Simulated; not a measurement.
# Calculated records

```xyz
3
Lattice="3.227 0.000 0.000 0.000 3.227 0.000 0.000 0.000 30.400" Properties=species:S:1:pos:R:3 subject="Is Nb(100) film of 3 layers a stable metal?" method="DFT PBEsol, scalar-relativistic, plane waves, PAW" program="unnamed code" settings_of_one_run="cutoff 420 eV, 6×6×1 k-mesh, Methfessel-Paxton occupations, smearing width 0.2 eV, 2×2×1 q-mesh" cost="7 runs, 5.3 min in all on 4 threads of Arm Neoverse V2, shared host (the runs of this entry)" notes="Values taken over the cell’s volume include its vacuum. The program’s warnings: symmetry narrowed by fft grid and vibrations at or below zero. The structure is a hand-built model." phonon_run_of_the_rows_without_a_label_of_their_own="PBEsol, q 2×2×1, k 6×6×1" softest_mode_on_the_q_mesh="75 cm⁻¹ at q = (0, 0.5, 0)" highest_frequency_solved_or_plainly_interpolated="280 cm⁻¹"
Nb    0.000    0.000    5.699
Nb    1.613    1.613    7.150
Nb    0.000    0.000    8.601
```

[Logs are printed without paths, hosts, clocks, repeated set-up lines and the standing remarks that a program may print on its own settings, such as how far it seeks lower states.]

[Hosts, paths, dates, database ids (printed as entryN), source tags and the programs' standing remarks are cut or masked in the printed files.]
